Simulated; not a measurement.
# Carriers in InGa3N4 (ordered alloy, x = 0.75, cubic ordering, run in its primitive cell, cell built by hand)

How do electrons and holes move in InGa3N4 (ordered alloy, x = 0.75, cubic ordering, run in its primitive cell, cell built by hand)? Find the band edges, their curvature and the transport coefficients against doping.

Program: an electronic-structure code. Level of theory: DFT r2SCAN, scalar-relativistic, plane waves, PAW; PAW set soft_1. Results are calculated unless marked as measured.

The structure was built from a prototype and need not be the compound's stable phase.

## 1. Starting point

It takes space group P-43m (No. 215, cubic). Conventional cell: a = 4.620 Å, b = 4.620 Å, c = 4.620 Å, α = 90.00°, β = 90.00°, γ = 90.00°. Nearest to Ga lie 4 N at 2.00 Å. Nearest to In lie 4 N at 2.00 Å. Nearest to N lie 3 Ga at 2.00 Å and 1 In at 2.00 Å. Farther neighbours and most contacts between anions are not listed.

Coordinates:

```xyz
8
Lattice="4.6200 0.0000 0.0000 0.0000 4.6200 0.0000 0.0000 0.0000 4.6200" Properties=species:S:1:pos:R:3 pbc="T T T"
Ga    0.0000    0.0000    2.3100
Ga    0.0000    2.3100    0.0000
Ga    2.3100    0.0000    0.0000
In    2.3100    2.3100    2.3100
N     1.1550    1.1550    3.4650
N     1.1550    3.4650    1.1550
N     3.4650    1.1550    1.1550
N     3.4650    3.4650    3.4650
```

## 2. A first look on a coarse mesh

A cheap first run: it tells metal from semiconductor and sets the mesh and the occupations of what follows.

input.yaml reads:

```yaml
crystal:
  lattice:
    - [4.62, 0.0, 0.0]
    - [0.0, 4.62, 0.0]
    - [0.0, 0.0, 4.62]
  atoms:
    - { symbol: Ga, position: [0.0, 0.0, 0.5] }
    - { symbol: Ga, position: [0.0, 0.5, 0.0] }
    - { symbol: Ga, position: [0.5, 0.0, 0.0] }
    - { symbol: In, position: [0.5, 0.5, 0.5] }
    - { symbol: "N", position: [0.25, 0.25, 0.75] }
    - { symbol: "N", position: [0.25, 0.75, 0.25] }
    - { symbol: "N", position: [0.75, 0.25, 0.25] }
    - { symbol: "N", position: [0.75, 0.75, 0.75] }
kpoints:
  mp_grid: { grid: [4, 4, 4] }
hamiltonian:
  xc: r2scan
  pseudopotentials: { kind: paw, paw: { folder: soft_1 } }
scf:
  occupations: { method: gaussian, width: 0.1 }
output:
  forces: true
  stress: true
  eigenvalues: true
```

Launch:

```sh
$ dft run input.yaml --threads 4 --pin off --max-ram 9216MiB --backend cpu --events-out ev --progress --plain --runs-dir out
```

Numbers of over 12 decimals in the logs are rounded to 6 here.

Output:

```text
Engine: dft, x86_64-unknown-linux-gnu
Pseudopotentials: kind: paw
Pseudopotential: Ga, paw, valence charge 13, recommended cutoff 500 eV (meta_gga), soft_1/Ga.paw
Pseudopotential: In, paw, valence charge 13, recommended cutoff 500 eV (meta_gga), soft_1/In.paw
Pseudopotential: N, paw, valence charge 5, recommended cutoff 500 eV (meta_gga), soft_1/N.paw
Functional definition: r2SCAN
  parameter k0 = 0.174
  parameter k1 = 0.065
  parameter a1 = 4.9479
  exchange = r2scan_x(k0 = k0, k1 = k1, a1 = a1)
  correlation = r2scan_c
Crystal: 8 atoms, lattice volume = 98.611 Å³
Basis set: ecut = 500 eV, 2517 PW (Γ), exchange–correlation on 144×144×144 points (64 copies of the dense FFT grid, shifted against one another)
Bands: 44, of which v1, the nominal top of the filled ones, is band 36 counted from 1 (35 counted from 0)
Symmetry: 24 space group operations
Space group: P-43m (ITA 215), of the structure as read, at distance tolerance 4.6e-5 Å
k-points: 10 of 64 (time reversal used)
Non-local potential: Ga, projectors of the file, l = 0: 2, l = 1: 2, l = 2: 3, l = 3: 1
Non-local potential: In, projectors of the file, l = 0: 2, l = 1: 2, l = 2: 2, l = 3: 1
Non-local potential: N, projectors of the file, l = 0: 2, l = 1: 2, l = 2: 1
PAW form: soft (Blöchl's): semilocal exchange-correlation on the pseudo side does not see the compensation charge
PAW frozen core: Ga, regenerated for the run's functional (the file was generated under x = pbe(κ = 0.804, μ = 0.219515), c = pbe(β = 0.066725))
PAW frozen core: In, regenerated for the run's functional (the file was generated under x = pbe(κ = 0.804, μ = 0.219515), c = pbe(β = 0.066725))
PAW frozen core: N, regenerated for the run's functional (the file was generated under x = pbe(κ = 0.804, μ = 0.219515), c = pbe(β = 0.066725))
PAW one-centre angular grid: Ga, 590 points (default); XC on 160 Gauss nodes
PAW one-centre angular grid: In, 590 points (default); XC on 160 Gauss nodes
PAW one-centre angular grid: N, 302 points (default); XC on 160 Gauss nodes
Initial density: superposition of atomic densities (chi_scale 0.1, normalization cell, long waves kept (reshape's long-wave potential 0.01 eV rms))
Initial wavefunctions: pseudopotential atomic-orbital guess
Functional: x = r2scan, c = r2scan; τ floored in thin density (d = 2e-4 eV/Å³)
SCF iter   1: F=—  HF=-18526.782829 eV  |F-HF|=—  |Δ(HF+E_count)|=         —  Δρ=1.05e-1  dr2=9.76e0  dr2_τ=1.13e0  ethr=3.10e-3  ⟨swp⟩=6.1  Hψ=1559  notcnv=0
preconditioner: auto → Resta (q_TF=auto, 2.589 Å⁻¹)  ε∞=4.4  [insulator: Δε(μ)=1.967 eV  Ē_g=17.253 eV  σ=0.100 eV  W_gap=1.00  n_scr=26 (ndim 8)  ℏωp=31.7 eV  f_vac=0.000  D(μ)=0.00/eV (n_scr^D=0)  ε∞_Penn≈4.4]
SCF iter   2: F=—  HF=-18524.744631 eV  |F-HF|=—  |Δ(HF+E_count)|=    2.04e0  Δρ=4.68e-2  dr2=1.23e0  dr2_τ=1.65e-1  ethr=3.10e-3  ⟨swp⟩=3.0  Hψ=968  notcnv=0  defer=33
SCF iter   3: F=—  HF=-18524.914172 eV  |F-HF|=—  |Δ(HF+E_count)|=   1.70e-1  Δρ=1.72e-2  dr2=2.31e-1  dr2_τ=1.57e-2  ethr=1.71e-3  ⟨swp⟩=2.0  Hψ=454  notcnv=0  defer=23
automatic band count: iteration 3 solves 43 bands in place of 44: the levels show a gap, and the empty bands left out lie too high to hold charge; the band table lists the bands solved (type scf.n_extra_bands for more)
SCF iter   4: F=—  HF=-18524.906542 eV  |F-HF|=—  |Δ(HF+E_count)|=   7.63e-3  Δρ=3.15e-3  dr2=7.80e-3  dr2_τ=5.40e-4  ethr=3.20e-4  ⟨swp⟩=2.1  Hψ=592  notcnv=0  defer=23
SCF iter   5: F=—  HF=-18524.910118 eV  |F-HF|=—  |Δ(HF+E_count)|=   3.58e-3  Δρ=2.21e-3  dr2=2.38e-3  dr2_τ=4.43e-5  ethr=1.08e-5  ⟨swp⟩=2.0  Hψ=789  notcnv=0  defer=23
SCF iter   6: F=—  HF=-18524.908965 eV  |F-HF|=—  |Δ(HF+E_count)|=   1.15e-3  Δρ=3.19e-4  dr2=1.23e-4  dr2_τ=5.40e-6  ethr=3.31e-6  ⟨swp⟩=2.0  Hψ=705  notcnv=0  defer=23
SCF iter   7: F=—  HF=-18524.908960 eV  |F-HF|=—  |Δ(HF+E_count)|=   5.03e-6  Δρ=8.27e-5  dr2=3.62e-6  dr2_τ=1.88e-7  ethr=1.70e-7  ⟨swp⟩=2.0  Hψ=760  notcnv=0  defer=23
SCF iter   8: F=—  HF=-18524.908967 eV  |F-HF|=—  |Δ(HF+E_count)|=   7.21e-6  Δρ=2.68e-5  dr2=5.28e-7  dr2_τ=1.54e-8  ethr=5.03e-9  ⟨swp⟩=2.0  Hψ=787  notcnv=0  defer=23
SCF iter   9: F=-18524.908967 eV  HF=-18524.908967 eV  |F-HF|=1.48e-8  |Δ(HF+E_count)|=   2.21e-7  Δρ=6.23e-6  dr2=4.01e-8  dr2_τ=2.29e-9  ethr=1.39e-10  ⟨swp⟩=10.3  Hψ=1993  notcnv=0
SCF 1 converged in 9 iterations: F = -18524.908967 eV  dr2 = 4.01e-8
  greatest PAW one-centre occupation: 0.994 electrons in one spin orbital (limit 2), on the Ga atom at site 1 (counted from 0), in its partial waves of l = 2
SCF converged after 9 iterations
Free energy (F): -18524.908967 eV
Harris-Foulkes:  -18524.908967 eV  (|F-HF|=1.48e-8)
Internal energy: -18524.908967 eV  (E = F + TS)
E sigma→0 (E₀):  -18524.908967 eV
Fermi energy:    10.249974 eV
--- Per-component energies (eV) ---
  E_band       = -52.129288
  E_kinetic    = 1070.906540
  E_local      = -5454.781665  (includes V_loc(G=0)·N_el)
  E_nonlocal   = 205.015949
  E_hartree    = 3178.714324
  E_xc         = -536.735595
  E_vxc        = -595.997497  (∫ρ·V_xc dr)
  E_paw        = -10792.482603  (= ΣΔE_a)
  E_vpaw       = -1668.705805  (= ΣTr[D̂ρ^β])
  E_aug_tail   = -0.000014  (compensation charges beyond the density's cutoff)
  E_vtau       = 34.012936  (kinetic-family band-sum trace: ∫τ·v_τ [+ j·A + Jᵃ·Aᵃ] dr)
  E_ewald      = -6194.433997
  E_core_change = -1.111906  (= ΣΔE_core)
  E_smearing   = -0.000000  (= −TS)
  E_closure    = 0.000000  (closes the sum)
  Σ components = -18524.908967   (vs F -18524.908967, Δ=0.00e0)
--- Forces (eV/Å), atoms counted from 1 ---
  atom   1  Ga     0.00000000     0.00000000     0.00000000
  atom   2  Ga     0.00000000     0.00000000     0.00000000
  atom   3  Ga     0.00000000    -0.00000000    -0.00000000
  atom   4  In    -0.00000000    -0.00000000    -0.00000000
  atom   5  N     -1.84876695    -1.84876695     1.84876695
  atom   6  N     -1.84876695     1.84876695    -1.84876695
  atom   7  N      1.84876695    -1.84876695    -1.84876695
  atom   8  N      1.84876695     1.84876695     1.84876695
  max |Σ_I F_I| component: 1.11e-15 eV/Å
--- Stress (GPa, compression-positive) ---
        3.655146      -0.000000       0.000000
       -0.000000       3.655146      -0.000000
        0.000000      -0.000000       3.655146
  P = ⅓ Tr σ = 3.6551 GPa (36.551 kbar)
--- Band table (eV; the first three rows and the last of 10) ---
  k-point 0: bands = [... 32 lower, 6.9759, 9.5775, 9.5775, 9.5775, 10.9143, 13.1872, 13.1872, 13.1872, ... 3 higher]
  k-point 1: bands = [... 32 lower, 7.1832, 8.0624, 9.1127, 9.1127, 12.5108, 13.6505, 14.3610, 14.3610, ... 3 higher]
  k-point 2: bands = [... 32 lower, 7.9081, 7.9081, 8.2574, 8.2574, 13.8448, 14.1348, 15.9726, 15.9726, ... 3 higher]
  k-point 9: bands = [... 32 lower, 8.5207, 8.8614, 8.8614, 8.8614, 13.8827, 13.8827, 13.8827, 15.2437, ... 3 higher]
```

It took 9.6 s on 4 threads of Intel Xeon at 2.50GHz (Skylake/Cascade Lake), shared host; peak memory 0.57 GiB.

In the SCF lines HF is the Harris–Foulkes energy and dr2 the Hartree energy of the density residual, in eV; the loop may stop once dr2 is under the threshold and the program's other checks hold. Hψ counts applications of the Hamiltonian.

A gap read on the k-mesh alone can miss the band edges.

Numbers from this step:

| Item | Value |
| --- | --- |
| free energy | -18524.9090 eV |
| pressure | 3.655 GPa |
| energy per atom | -2315.6136 eV |
| volume per atom | 12.33 Å³/atom |
| VBM k | 0, 0, 0 |
| CBM k | 0, 0, 0 |
| gap on the ground-state mesh | 1.337 eV |
| direct gap on the ground-state mesh | 1.337 eV |

Force by atom:

```
atom  x (eV/Å)  y (eV/Å)  z (eV/Å)  size
 Ga1      0.00      0.00      0.00  0.00
 Ga2      0.00      0.00      0.00  0.00
 Ga3      0.00      0.00      0.00  0.00
 In4      0.00      0.00      0.00  0.00
  N5     -1.85     -1.85      1.85  3.20
  N6     -1.85      1.85     -1.85  3.20
  N7      1.85     -1.85     -1.85  3.20
  N8      1.85      1.85      1.85  3.20
```

The cell starts compressed (3.7 GPa), and the mesh shows a gap of 1.34 eV.

## 3. Rough relaxation

The start is far from rest, so a rough relaxation on the coarse mesh comes first.

Edit input.yaml of step 2 so:

```diff
@@ -25 +25,6 @@
   eigenvalues: true
+relax:
+  adjacent_minimum: "off"
+  f_tol: 0.05
+  max_steps: 80
+  cell: { stress_tol: 0.5 }
```

Output:

```text
[...]
Crystal: 8 atoms, lattice volume = 98.611 Å³
Basis set: ecut = 500 eV, 2517 PW (Γ), exchange–correlation on 144×144×144 points (64 copies of the dense FFT grid, shifted against one another)
Bands: 44, of which v1, the nominal top of the filled ones, is band 36 counted from 1 (35 counted from 0)
Symmetry: 24 space group operations
[...]
k-points: 10 of 64 (time reversal used)
[...]
SCF iter   1: F=—  HF=-18526.782829 eV  |F-HF|=—  |Δ(HF+E_count)|=         —  Δρ=1.05e-1  dr2=9.76e0  dr2_τ=1.13e0  ethr=3.10e-3  ⟨swp⟩=6.1  Hψ=1559  notcnv=0
[...]
SCF iter   9: F=-18524.908967 eV  HF=-18524.908967 eV  |F-HF|=1.49e-8  |Δ(HF+E_count)|=   2.21e-7  Δρ=6.24e-6  dr2=4.02e-8  dr2_τ=2.29e-9  ethr=1.39e-10  ⟨swp⟩=10.9  Hψ=2096  notcnv=0
SCF 1 converged in 9 iterations: F = -18524.908967 eV  dr2 = 4.02e-8
[...]
relax step   1: F+E_penalty+E_count = -18524.90896704 eV  Δ(F+E_penalty+E_count) = +0.000e0 eV  max|allowed force component| = 1.849e0 eV/Å  Δτ_max = 0.0000 Å  P = +3.655 GPa  Ω = 98.611 Å³  (9 SCF iters, dr2 threshold 1.00e-7 eV, accepted)
Crystal: 8 atoms, lattice volume = 100.065 Å³
[...]
iter 1 solved again at ethr=1.03e-4 eV; its pass at ethr=3.10e-3 eV (dr2=7.40e-2 eV) is discarded
[...]
SCF iter   7: F=-18525.587115 eV  HF=-18525.587115 eV  |F-HF|=1.51e-7  |Δ(HF+E_count)|=   2.97e-6  Δρ=2.26e-5  dr2=3.59e-7  dr2_τ=1.53e-8  ethr=1.11e-9  ⟨swp⟩=4.4  Hψ=2159  notcnv=0
SCF 2 converged in 7 iterations: F = -18525.587115 eV  dr2 = 3.59e-7
relax step   2: F+E_penalty+E_count = -18525.58711477 eV  Δ(F+E_penalty+E_count) = -6.781e-1 eV  max|allowed force component| = 2.512e-1 eV/Å  Δτ_max = 0.0965 Å  P = -1.959 GPa  Ω = 100.065 Å³  energy of the carried Pulay correction = -7.166e-4 eV  (7 SCF iters, dr2 threshold 8.00e-7 eV, accepted)
Crystal: 8 atoms, lattice volume = 98.940 Å³
[...]
SCF iter   6: F=-18525.612199 eV  HF=-18525.612199 eV  |F-HF|=2.07e-7  |Δ(HF+E_count)|=   1.12e-8  Δρ=2.96e-5  dr2=6.38e-7  dr2_τ=5.44e-8  ethr=1.11e-9  ⟨swp⟩=6.1  Hψ=1841  notcnv=0
SCF 3 converged in 6 iterations: F = -18525.612199 eV  dr2 = 6.38e-7
relax step   3: F+E_penalty+E_count = -18525.61219873 eV  Δ(F+E_penalty+E_count) = -2.508e-2 eV  max|allowed force component| = 3.070e-2 eV/Å  Δτ_max = 0.0172 Å  P = -0.203 GPa  Ω = 98.940 Å³  energy of the carried Pulay correction = -1.631e-4 eV  (6 SCF iters, dr2 threshold 8.00e-7 eV, accepted)
[...]
SCF iter   4: F=-18525.612273 eV  HF=-18525.612273 eV  |F-HF|=1.88e-9  |Δ(HF+E_count)|=   1.02e-8  Δρ=1.11e-6  dr2=1.11e-9  dr2_τ=3.21e-11  ethr=1.11e-11  ⟨swp⟩=5.3  Hψ=1707  notcnv=0
SCF 4 converged in 4 iterations: F = -18525.612273 eV  dr2 = 1.11e-9
[...]
relax step   4: F+E_penalty+E_count = -18525.61227270 eV  Δ(F+E_penalty+E_count) = -7.397e-5 eV  max|allowed force component| = 3.057e-2 eV/Å  Δτ_max = 0.0000 Å  P = -0.203 GPa  Ω = 98.940 Å³  stress off target by 2.03e-1 GPa  SCF on the basis re-selected at this cell (its energy is not comparable with the rows above)  (4 SCF iters)
basis re-selected at this cell: Δ(F+E_penalty+E_count) = -7.397e-5 eV, ΔP = -0.000 GPa vs the last step (what re-selecting the basis moved, of the pressure what is left beyond the Pulay correction that the steps carried, after the strain that the cell walked since its last selection, with what the two solves' SCF thresholds leave and, on support functions, any second-order correction that the steps lacked; it is no m [...]
SCF converged after 4 iterations
Free energy (F): -18525.612273 eV
[...]
Internal energy: -18525.612273 eV  (E = F + TS)
E sigma→0 (E₀):  -18525.612273 eV
Fermi energy:    10.146416 eV
[...]
--- Forces (eV/Å), atoms counted from 1 ---
  atom   1  Ga    -0.00000000    -0.00000000     0.00000000
  atom   2  Ga    -0.00000000    -0.00000000     0.00000000
  atom   3  Ga     0.00000000    -0.00000000     0.00000000
  atom   4  In     0.00000000     0.00000000     0.00000000
  atom   5  N     -0.03057252    -0.03057252     0.03057252
  atom   6  N     -0.03057252     0.03057252    -0.03057252
  atom   7  N      0.03057252    -0.03057252    -0.03057252
  atom   8  N      0.03057252     0.03057252     0.03057252
  max |Σ_I F_I| component: 1.73e-17 eV/Å
--- Stress (GPa, compression-positive) ---
       -0.203415      -0.000000      -0.000000
       -0.000000      -0.203415      -0.000000
       -0.000000      -0.000000      -0.203415
  P = ⅓ Tr σ = -0.2034 GPa (-2.034 kbar)
--- Band table (eV; the first three rows and the last of 10) ---
  k-point 0: bands = [... 32 lower, 6.9522, 9.4634, 9.4634, 9.4634, 10.8215, 13.1817, 13.1817, 13.1817, ... 4 higher]
  k-point 1: bands = [... 32 lower, 7.1663, 7.9937, 9.0743, 9.0743, 12.4073, 13.5732, 14.3016, 14.3016, ... 4 higher]
  k-point 2: bands = [... 32 lower, 7.8031, 7.8031, 8.3414, 8.3414, 13.7952, 13.9510, 15.8805, 15.8805, ... 4 higher]
  k-point 9: bands = [... 32 lower, 8.3454, 8.9071, 8.9071, 8.9071, 13.9295, 13.9295, 13.9295, 14.3195, ... 4 higher]
--- Relaxed structure (3 steps of the walk, 3 accepted, 1 SCFs on fresh bases) ---
  F+E_penalty+E_count = -18525.61227270 eV   max|allowed force component| = 3.057e-2 eV/Å   (the final SCF, on the basis selected at the relaxed cell)
  cell:  # Å, volume = 98.9402 Å³
    - [4.625134, 0, 0]
    - [0, 4.625134, 0]
    - [0, 0, 4.625134]
  atoms:
    - { symbol: Ga, position: [-3.7548127185645156e-19, -3.7548127185645175e-19, 0.5] }
    - { symbol: Ga, position: [-3.754812718564515e-19, 0.5, -3.2854611287439576e-19] }
    - { symbol: Ga, position: [0.5, -3.75481271856452e-19, -3.2854611287439485e-19] }
    - { symbol: In, position: [0.5, 0.5, 0.5] }
    - { symbol: N, position: [0.235788, 0.235788, 0.764212] }
    - { symbol: N, position: [0.235788, 0.764212, 0.235788] }
    - { symbol: N, position: [0.764212, 0.235788, 0.235788] }
    - { symbol: N, position: [0.764212, 0.764212, 0.764212] }
```

It took 38 s on 4 threads; peak memory 0.6 GiB; 80 s of CPU time.

The steps of the relaxation:

```
step  energy less that of the first step (eV)  largest force component (eV/Å)  pressure (GPa)  volume (Å³)
   1                                   0.0000                          1.8488            3.66        98.61
   2                                  -0.6781                          0.2512           -1.96       100.06
   3                                  -0.7032                          0.0307           -0.20        98.94
  4*                                  -0.7033                          0.0306           -0.20        98.94
```

Relaxation steps marked * repeat the geometry before them on a plane-wave basis chosen anew for their cell, so energy and pressure can jump there.

The run keeps the 24 symmetry operations that it works with, so distortions that break them were not tested.

```
conventional cell, symmetrised  before  after  change
                         a (Å)   4.620  4.625  +0.1 %
                         b (Å)   4.620  4.625  +0.1 %
                         c (Å)   4.620  4.625  +0.1 %
              volume (Å³/atom)   12.33  12.37  +0.3 %
```

The atoms that moved most (Å, as changes of fractional coordinates times the final cell):

```
atom      dx      dy      dz  length
  N6  -0.066   0.066  -0.066   0.114
  N7   0.066  -0.066  -0.066   0.114
  N5  -0.066  -0.066   0.066   0.114
  N8   0.066   0.066   0.066   0.114
```

The relaxed structure:

```xyz
8
Lattice="4.6251 0.0000 0.0000 0.0000 4.6251 0.0000 0.0000 0.0000 4.6251" Properties=species:S:1:pos:R:3 pbc="T T T"
Ga    0.0000    0.0000    2.3126
Ga    0.0000    2.3126    0.0000
Ga    2.3126    0.0000    0.0000
In    2.3126    2.3126    2.3126
N     1.0905    1.0905    3.5346
N     1.0905    3.5346    1.0905
N     3.5346    1.0905    1.0905
N     3.5346    3.5346    3.5346
```

Numbers from this step:

| Item | Value |
| --- | --- |
| free energy | -18525.6123 eV |
| pressure | -0.2034 GPa |
| energy per atom | -2315.7015 eV |
| volume per atom | 12.37 Å³/atom |
| gap on the ground-state mesh | 1.358 eV |
| direct gap on the ground-state mesh | 1.358 eV |

The relaxation ends with a largest force component of 0.031 eV/Å and a pressure of -0.20 GPa.

## 4. Relaxing the structure

Gaps and masses hang on the geometry, which is therefore relaxed at this level first.

input.yaml reads:

```yaml
crystal:
  lattice:
    - [4.6251337171, 0.0, 0.0]
    - [0.0, 4.6251337171, 0.0]
    - [0.0, 0.0, 4.6251337171]
  atoms:
    - { symbol: Ga, position: [0.0, 0.0, 0.5] }
    - { symbol: Ga, position: [0.0, 0.5, 0.0] }
    - { symbol: Ga, position: [0.5, 0.0, 0.0] }
    - { symbol: In, position: [0.5, 0.5, 0.5] }
    - { symbol: "N", position: [0.235787661, 0.235787661, 0.764212339] }
    - { symbol: "N", position: [0.235787661, 0.764212339, 0.235787661] }
    - { symbol: "N", position: [0.764212339, 0.235787661, 0.235787661] }
    - { symbol: "N", position: [0.764212339, 0.764212339, 0.764212339] }
kpoints:
  mp_grid: { grid: [6, 6, 6] }
hamiltonian:
  xc: r2scan
  pseudopotentials: { kind: paw, paw: { folder: soft_1 } }
scf:
  occupations: { method: gaussian, width: 0.02 }
output:
  forces: true
  stress: true
  eigenvalues: true
relax:
  adjacent_minimum: "off"
  f_tol: 0.005
  max_steps: 80
  cell: { stress_tol: 0.05 }
```

Output:

```text
[...]
Crystal: 8 atoms, lattice volume = 98.940 Å³
Basis set: ecut = 500 eV, 2517 PW (Γ), exchange–correlation on 144×144×144 points (64 copies of the dense FFT grid, shifted against one another)
Bands: 44, of which v1, the nominal top of the filled ones, is band 36 counted from 1 (35 counted from 0)
Symmetry: 24 space group operations
[...]
- [4.623363, 0, 0]
    - [0, 4.623363, 0]
    - [0, 0, 4.623363]
  atoms:
    - { symbol: Ga, position: [0, 0, 0.5] }
    - { symbol: Ga, position: [0, 0.5, 0] }
    - { symbol: Ga, position: [0.5, 0, 0] }
    - { symbol: In, position: [0.5, 0.5, 0.5] }
    - { symbol: N, position: [0.235491, 0.235491, 0.764509] }
    - { symbol: N, position: [0.235491, 0.764509, 0.235491] }
    - { symbol: N, position: [0.764509, 0.235491, 0.235491] }
    - { symbol: N, position: [0.764509, 0.764509, 0.764509] }
[key lines of the parts left out:]
SCF converged after 4 iterations
Free energy (F): -18525.616637 eV
Fermi energy:    10.161429 eV
P = ⅓ Tr σ = 0.0025 GPa (0.025 kbar)
```

The job ended after 54 s (4 threads; peak memory 0.64 GiB; 2.3 min of CPU time).

Little changed from the start: no atom moved by 0.005 Å and no cell edge by 0.1 %.

Numbers from this step:

```
free energy                         : -18525.6166 eV
pressure                            : 0.002541 GPa
energy per atom                     : -2315.7021 eV
volume per atom                     : 12.35 Å³/atom
gap on the ground-state mesh        : 1.365 eV
direct gap on the ground-state mesh : 1.365 eV
```

(Continued in part 2 of 3.)

[Launcher and loader lines and one remark on files are left out of these logs.]

[Logs are printed without paths, hosts, clocks, repeated set-up lines and the standing remarks that a program may print on its own settings, such as how far it seeks lower states.]

[Hosts, paths, dates, database ids (printed as entryN), source tags and the programs' standing remarks are cut or masked in the printed files.]
